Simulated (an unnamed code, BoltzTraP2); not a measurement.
**CsNaBr2 (invented, alpha-NaFeO2 type): band edges, effective masses and transport**

Wanted: the gap, valleys, effective masses and constant-relaxation-time transport of CsNaBr2 (invented, alpha-NaFeO2 type).

Main program and level: unnamed code; DFT PBEsol, scalar-relativistic, plane waves, PAW.

Report form: the programs' logs are mostly left out.

### Step 1. Starting point

Symmetry: R-3m, No. 166, trigonal system. The conventional cell has a = 4.674 Å, b = 4.674 Å, c = 22.898 Å, α = 90.00°, β = 90.00°, γ = 120.00°. Nearest to Na lie 6 Br at 3.31 Å. Cs has 6 Br at 3.31 Å nearest. Nearest to Br lie 3 Na at 3.31 Å and 3 Cs at 3.31 Å. Farther neighbours and most contacts between anions are not listed.

### Step 2. A first look on a coarse mesh

A cheap first run: it tells metal from semiconductor and sets the mesh and the occupations of what follows.

Input file input.yaml:

```yaml
crystal:
  lattice:
    - [2.336988, 1.349261, 7.632571]
    - [-2.336988, 1.349261, 7.632571]
    - [0.0, -2.698521, 7.632571]
  atoms:
    - { symbol: Na, position: [1.0, 0.0, 0.0] }
    - { symbol: Cs, position: [0.5, 0.5, 0.5] }
    - { symbol: Br, position: [0.25, 0.25, 0.25] }
    - { symbol: Br, position: [0.75, 0.75, 0.75] }
kpoints:
  mp_grid: { grid: [6, 6, 6] }
hamiltonian:
  xc: pbesol
scf:
  occupations: { method: gaussian, width: 0.1 }
output:
  forces: true
  stress: true
  eigenvalues: true
```

Command:

```sh
dft run input.yaml --threads 2 --pin off --max-ram 5120MiB --backend cpu --events-out ev --progress --plain --runs-dir out
```

Wall time 2.8 s (2 threads of Arm Neoverse V2, shared host); peak memory 0.41 GiB.

This step gave:

| Item | Value |
| --- | --- |
| free energy | -12540.7682 eV |
| pressure | 1.247 GPa |
| energy per atom | -3135.1921 eV |
| volume per atom | 36.10 Å³ |
| VBM k | 0, 0, -0.5 |
| CBM k | 0, 0, 0 |
| gap on the ground-state mesh | 3.945 eV |
| direct gap on the ground-state mesh | 4.008 eV |

Force by atom:

```tsv
atom	x (eV/Å)	y (eV/Å)	z (eV/Å)	size
Na1	0.000	0.000	0.000	0.000
Cs2	0.000	0.000	0.000	0.000
Br3	0.000	0.000	0.985	0.985
Br4	0.000	0.000	-0.985	0.985
```

The cell starts compressed (1.2 GPa), and the mesh shows a gap of 3.94 eV.

### Step 3. Rough relaxation

The start is far from rest, so a rough relaxation on the coarse mesh comes first.

input.yaml: that of step 2 with these lines changed.

```diff
@@ -20 +20,6 @@
   eigenvalues: true
+relax:
+  adjacent_minimum: "off"
+  f_tol: 0.05
+  max_steps: 80
+  cell: { stress_tol: 0.5 }
```

Elapsed: 13 s, on 2 threads; peak memory 0.43 GiB; 25 s of CPU time.

Step by step:

```tsv
step	energy less that of the first step (eV)	largest force component (eV/Å)	pressure (GPa)	volume (Å³)
1	0.0000	0.9851	1.25	144.40
2	-0.2819	0.4176	-0.19	148.00
3	-0.3705	0.0103	-0.34	143.89
4*	-0.3705	0.0104	-0.34	143.89
```

Relaxation steps marked * repeat the geometry before them on a plane-wave basis chosen anew for their cell, so energy and pressure can jump there.

The run keeps the 12 symmetry operations that it works with, so distortions that break them were not tested.

```tsv
conventional cell, symmetrised	before	after	change
a (Å)	4.674	4.638	-0.8 %
b (Å)	4.674	4.638	-0.8 %
c (Å)	22.898	23.171	+1.2 %
volume (Å³/atom)	36.10	35.97	-0.4 %
```

The atoms that moved most (Å, as changes of fractional coordinates times the final cell):

```tsv
atom	dx	dy	dz	length
Br4	0.000	0.000	-0.379	0.379
Br3	0.000	0.000	0.379	0.379
```

Numbers from this step:

* free energy: -12541.1387 eV
* pressure: -0.3375 GPa
* energy per atom: -3135.2847 eV
* volume per atom: 35.97 Å³
* VBM k: 0, 0, 0
* gap on the ground-state mesh: 3.883 eV
* direct gap on the ground-state mesh: 3.883 eV

The relaxation ends with a largest force component of 0.010 eV/Å and a pressure of -0.34 GPa.

### Step 4. Relaxing the structure

Gaps and masses hang on the geometry, which is therefore relaxed at this level first.

Input file input.yaml:

```yaml
crystal:
  lattice:
    - [2.3190758519, 1.338919236, 7.7235473702]
    - [-2.3190758519, 1.338919236, 7.7235473702]
    - [0.0, -2.677837966, 7.7235474579]
  atoms:
    - { symbol: Na, position: [1.0, 0.0, 0.0] }
    - { symbol: Cs, position: [0.5, 0.5, 0.5] }
    - { symbol: Br, position: [0.2663624361, 0.2663624361, 0.2663624361] }
    - { symbol: Br, position: [0.7336375639, 0.7336375639, 0.7336375639] }
kpoints:
  mp_grid: { grid: [6, 6, 6] }
hamiltonian:
  xc: pbesol
scf:
  occupations: { method: gaussian, width: 0.02 }
output:
  forces: true
  stress: true
  eigenvalues: true
relax:
  adjacent_minimum: "off"
  f_tol: 0.005
  max_steps: 80
  cell: { stress_tol: 0.05 }
```

Wall time 19 s (2 threads); peak memory 0.43 GiB; 37 s of CPU time.

Relaxation path:

```tsv
step	energy less that of the first step (eV)	largest force component (eV/Å)	pressure (GPa)	volume (Å³)
1	0.0000	0.0104	-0.34	143.89
2	-0.0031	0.0069	-0.19	142.45
3	-0.0051	0.0201	0.06	139.83
4	-0.0054	0.0128	0.04	140.15
5	-0.0054	0.0035	0.01	140.30
6*	-0.0053	0.0036	0.02	140.30
```

Relaxation steps marked * repeat the geometry before them on a plane-wave basis chosen anew for their cell, so energy and pressure can jump there.

Forces are held to the 12 operations that the run works with; a distortion that breaks them can't arise in this run.

```tsv
conventional cell, symmetrised	before	after	change
a (Å)	4.638	4.566	-1.6 %
b (Å)	4.638	4.566	-1.6 %
c (Å)	23.171	23.310	+0.6 %
volume (Å³/atom)	35.97	35.07	-2.5 %
```

This step gave:

* free energy: -12541.1439 eV
* pressure: 0.01577 GPa
* energy per atom: -3135.2860 eV
* volume per atom: 35.07 Å³
* gap on the ground-state mesh: 3.945 eV
* direct gap on the ground-state mesh: 3.945 eV

The relaxation ends with a largest force component of 0.0036 eV/Å and a pressure of 0.02 GPa. For the gap on the ground-state mesh, step 3 gave 3.88 eV; this run, with smearing width 0.02 eV and other force threshold, gives 3.95 eV.

### Step 5. Tight relaxation

The runs that follow take small differences, which need a base closer to rest than an ordinary relaxation gives.

Input file input.yaml:

```yaml
crystal:
  lattice:
    - [2.2830543334, 1.3181222036, 7.7699795331]
    - [-2.2830543334, 1.3181222036, 7.7699795331]
    - [0.0, -2.6362438982, 7.7699796194]
  atoms:
    - { symbol: Na, position: [1.0, 0.0, 0.0] }
    - { symbol: Cs, position: [0.5, 0.5, 0.5] }
    - { symbol: Br, position: [0.2662742341, 0.2662742341, 0.2662742341] }
    - { symbol: Br, position: [0.7337257659, 0.7337257659, 0.7337257659] }
kpoints:
  mp_grid: { grid: [6, 6, 6] }
hamiltonian:
  xc: pbesol
scf:
  occupations: { method: fixed }
output:
  forces: true
  stress: true
  eigenvalues: true
relax:
  adjacent_minimum: "off"
  f_tol: 0.001
  max_steps: 60
  cell: { stress_tol: 0.01 }
```

Wall time 12 s (2 threads); peak memory 0.43 GiB; 23 s of CPU time.

Step by step:

```tsv
step	energy less that of the first step (eV)	largest force component (eV/Å)	pressure (GPa)	volume (Å³)
1	0.0000	0.0036	0.02	140.30
2	0.0000	0.0007	0.01	140.36
3	0.0000	0.0005	0.00	140.40
4*	0.0000	0.0005	0.00	140.40
```

Relaxation steps marked * repeat the geometry before them on a plane-wave basis chosen anew for their cell, so energy and pressure can jump there.

Forces are held to the 12 operations that the run works with; a distortion that breaks them can't arise in this run.

```tsv
conventional cell, symmetrised	before	after	change
a (Å)	4.566	4.564	-0.0 %
b (Å)	4.566	4.564	-0.0 %
c (Å)	23.310	23.345	+0.2 %
volume (Å³/atom)	35.07	35.10	+0.1 %
```

This step gave:

| Item | Value |
| --- | --- |
| free energy | -12541.1440 eV |
| pressure | -0.003210 GPa |
| volume per atom | 35.10 Å³ |
| gap on the ground-state mesh | 3.943 eV |
| direct gap on the ground-state mesh | 3.943 eV |

### Step 6. Band mesh and path

Transport needs the bands over the whole zone. They are solved at fixed density on 18×18×18 points, with empty bands.

Input file input.yaml:

```yaml
crystal:
  lattice:
    - [2.2821949649, 1.3176260472, 7.7818005972]
    - [-2.2821949649, 1.3176260472, 7.7818005972]
    - [0.0, -2.6352515848, 7.7818006835]
  atoms:
    - { symbol: Na, position: [1.0, 0.0, 0.0] }
    - { symbol: Cs, position: [0.5, 0.5, 0.5] }
    - { symbol: Br, position: [0.2663044792, 0.2663044792, 0.2663044792] }
    - { symbol: Br, position: [0.7336955208, 0.7336955208, 0.7336955208] }
kpoints:
  mp_grid: { grid: [6, 6, 6] }
  band_path:
    path:
      - [[0.0, 0.0, 0.0], [0.5, 0.5, 0.5], [0.81422016, 0.18577984, 0.5]]
      - [[0.5, -0.18577984, 0.18577984], [0.5, 0.0, 0.0], [0.0, 0.0, 0.0], [0.34288992, -0.34288992, 0.0]]
      - [[0.65711008, 0.0, 0.34288992], [0.5, 0.0, 0.5], [0.0, 0.0, 0.0]]
    npoints: 8
hamiltonian:
  xc: pbesol
scf:
  occupations: { method: gaussian, width: 0.01 }
  n_extra_bands: 10
output:
  eigenvalues: true
  boltztrap: { nscf_kmesh: [18, 18, 18] }
checkpoint:
  read: start.run
  write: ck
  compress: false
  write_wavefunctions: false
  write_every: 100000
```

It took 42 s on 2 threads; peak memory 1.1 GiB; 83 s of CPU time.

Numbers from this step:

| Quantity | Value |
| --- | --- |
| free energy | -12541.1441 eV |

Electronic bands along the path, in eV, zero at the Fermi level of the run; v1 is the highest filled band, c1 the lowest empty one:

```tsv
point	v4	v3	v2	v1	c1	c2	c3	c4
Γ	-2.44	-2.10	-2.10	-1.97	1.97	3.78	4.24	4.85
halfway	-2.40	-2.21	-2.15	-2.15	2.38	3.60	4.07	4.94
T	-2.31	-2.31	-2.24	-2.24	3.15	3.38	3.54	5.03
halfway	-2.62	-2.39	-2.18	-2.09	3.64	3.81	4.05	4.67
H2	-2.97	-2.74	-2.25	-2.19	4.15	4.42	5.35	5.59
jump to H0	-2.97	-2.74	-2.25	-2.19	4.15	4.42	5.35	5.59
halfway	-2.73	-2.55	-2.44	-2.16	3.65	4.94	5.00	5.21
L	-2.71	-2.71	-2.17	-2.10	3.11	4.53	4.80	6.08
halfway	-2.64	-2.57	-2.18	-2.14	3.24	3.63	4.71	5.46
Γ	-2.44	-2.10	-2.10	-1.97	1.97	3.78	4.24	4.85
halfway	-2.71	-2.50	-2.34	-2.25	3.66	3.85	4.51	5.48
S0	-2.96	-2.69	-2.33	-2.17	4.20	4.45	5.27	5.59
jump to S2	-2.96	-2.69	-2.33	-2.17	4.20	4.45	5.27	5.59
halfway	-2.85	-2.63	-2.35	-2.14	3.27	4.71	4.92	5.78
F	-2.52	-2.52	-2.39	-2.29	2.87	4.46	4.66	6.04
halfway	-2.52	-2.48	-2.25	-2.20	3.32	3.70	4.62	5.17
Γ	-2.44	-2.10	-2.10	-1.97	1.97	3.78	4.24	4.85
```

The path shows a direct gap of 3.94 eV (valence top at Γ, conduction bottom at Γ).

### Step 7. Search between mesh points

An extremum need not lie on a mesh point. Small steps around each candidate give slope and curvature, and a Newton step moves towards the true extremum.

input.yaml, the sections that differ from step 6:

```yaml
kpoints:
  mp_grid: { grid: [6, 6, 6] }
output:
  eigenvalues: true
  eigenstates:
    kpoints:
      - [0.277777778, 0.444444444, -0.333333333]
      - [0.294043556, 0.428178666, -0.333333333]
      - [0.287168831, 0.453835497, -0.352115435]
      - [0.333240632, 0.499907298, -0.277870479]
      - [0.295919897, 0.439583279, -0.346614285]
      - [0.282638943, 0.426302325, -0.320052382]
      - [0.32849758, 0.472160962, -0.294115173]
      - [0.25006126, 0.393724642, -0.372551494]
      - [0.323636415, 0.490303082, -0.307396125]
      - [0.245200095, 0.411866761, -0.385832446]
      - [0.261511999, 0.460710223, -0.333333333]
      - [0.268386725, 0.435053392, -0.314551231]
      - [0.222314924, 0.38898159, -0.388796188]
      - [0.259635658, 0.44930561, -0.320052382]
      - [0.272916613, 0.462586564, -0.346614285]
      - [0.227057975, 0.416727927, -0.372551494]
      - [0.305494296, 0.495164247, -0.294115173]
      - [0.23191914, 0.398585807, -0.359270542]
      - [0.310355461, 0.477022127, -0.280834221]
# crystal, hamiltonian, scf, checkpoint: as in step 6
```

Run time: 4.4 s. Hardware: 2 threads; peak memory 0.41 GiB.

### Step 8. Locating the extrema

input.yaml, the sections that differ from step 7:

```yaml
output:
  eigenvalues: true
  eigenstates:
    kpoints:
      - [0.242020452, 0.374038743, -0.368795061]
      - [0.247442378, 0.368616817, -0.368795061]
      - [0.245150803, 0.377169094, -0.375055762]
      - [0.26050807, 0.392526361, -0.350307443]
      - [0.248067825, 0.372418355, -0.373222045]
      - [0.24364084, 0.36799137, -0.364368077]
      - [0.258927053, 0.383277583, -0.355722341]
      - [0.232781613, 0.357132143, -0.381867781]
      - [0.257306665, 0.389324956, -0.360149325]
      - [0.231161224, 0.363179516, -0.386294765]
      - [0.236598526, 0.37946067, -0.368795061]
      - [0.238890101, 0.370908392, -0.36253436]
      - [0.223532834, 0.355551125, -0.387282679]
      - [0.235973079, 0.375659132, -0.364368077]
      - [0.240400064, 0.380086117, -0.373222045]
      - [0.225113851, 0.364799904, -0.381867781]
      - [0.251259291, 0.390945344, -0.355722341]
      - [0.22673424, 0.358752531, -0.377440797]
      - [0.25287968, 0.384897971, -0.351295357]
# crystal, kpoints, hamiltonian, scf, checkpoint: as in step 7
```

The job ended after 4.1 s (2 threads; peak memory 0.41 GiB; 7.9 s of CPU time).

### Step 9. Curvature at the band edges

The curvature is taken from levels at small steps around each extremum, in 13 directions and at two step lengths.

input.yaml, the sections that differ from step 8:

```yaml
output:
  eigenvalues: true
  eigenstates:
    kpoints:
      - [0.0, 0.0, 0.0]
      - [0.002905781, -0.002905781, 0.0]
      - [0.001677654, 0.001677654, -0.003355307]
      - [0.009908096, 0.009908096, 0.009908096]
      - [0.003240978, -0.000868417, -0.00237256]
      - [0.000868417, -0.003240978, 0.00237256]
      - [0.009060779, 0.004951385, 0.007006082]
      - [-0.004951385, -0.009060779, -0.007006082]
      [... 204 more points cut here ...]
# crystal, kpoints, hamiltonian, scf, checkpoint: as in step 8
```

Run time: 18 s. Hardware: 2 threads; peak memory 0.6 GiB; 35 s of CPU time.

This step gave:

| Quantity | Value |
| --- | --- |
| gap | 3.943 eV |
| least direct gap at the extrema | 3.943 eV |

Principal masses from central differences at 0.008 and 0.03 1/Å; none where several bands meet, where no mass tensor could be fitted or where the gap at the point is too small for a parabola. Band extrema:

```tsv
band	point	k1	k2	k3	valleys in the zone	degeneracy	E - E_VBM (eV)	direct gap there (eV)	m1 (m_e)	m2 (m_e)	m3 (m_e)	DOS mass of one valley (m_e)	conductivity mass (m_e)	non-parabolicity (1/eV)
conduction	Γ	0	0	0	1	1	3.943	3.943	0.334	0.334	0.34	0.336	0.336	-
conduction	F	0	-0.5	-0.5	3	1	4.839	5.159	0.422	0.679	1.65	0.78	0.675	-
valence	Γ	0	0	0	1	1	0	3.943	0.554	1.81	1.81	1.22	1.03	-
valence	(0.25,0.39,0.64)	0.2477	0.3867	-0.361	12	1	-0.0961	5.519	0.798	2.44	7.97	2.49	1.68	-
```

Cartesian directions of the cell. Directional masses, by row:

```tsv
band	point	branch from the edge	offset from the edge (eV)	m along 100 (m_e)	m along 010 (m_e)	m along 001 (m_e)	m along 110 (m_e)	m along 101 (m_e)	m along 011 (m_e)	m along 111 (m_e)
conduction	Γ	1	0	0.334	0.334	0.34	0.334	0.337	0.337	0.336
conduction	F	1	0	0.696	0.486	1.05	0.826	1.21	0.775	1.36
valence	Γ	1	0	1.78	1.78	0.546	1.78	0.855	0.854	1.04
valence	(0.25,0.39,0.64)	1	0	2	2.44	1.14	2.22	0.827	1.9	1.16
```

The refined gap is 3.943 eV, within a few meV of the value on the ground-state mesh. Spin–orbit coupling is left out, and with these heavy atoms it can move the edges and change the masses.

(Part 1 of 2 ends here.)

[Launcher and loader lines and one remark on files are left out of these logs.]

[Logs are printed without paths, hosts, clocks, repeated set-up lines and the standing remarks that a program may print on its own settings, such as how far it seeks lower states.]

[Hosts, paths, dates, database ids (printed as entryN), source tags and the programs' standing remarks are cut or masked in the printed files.]
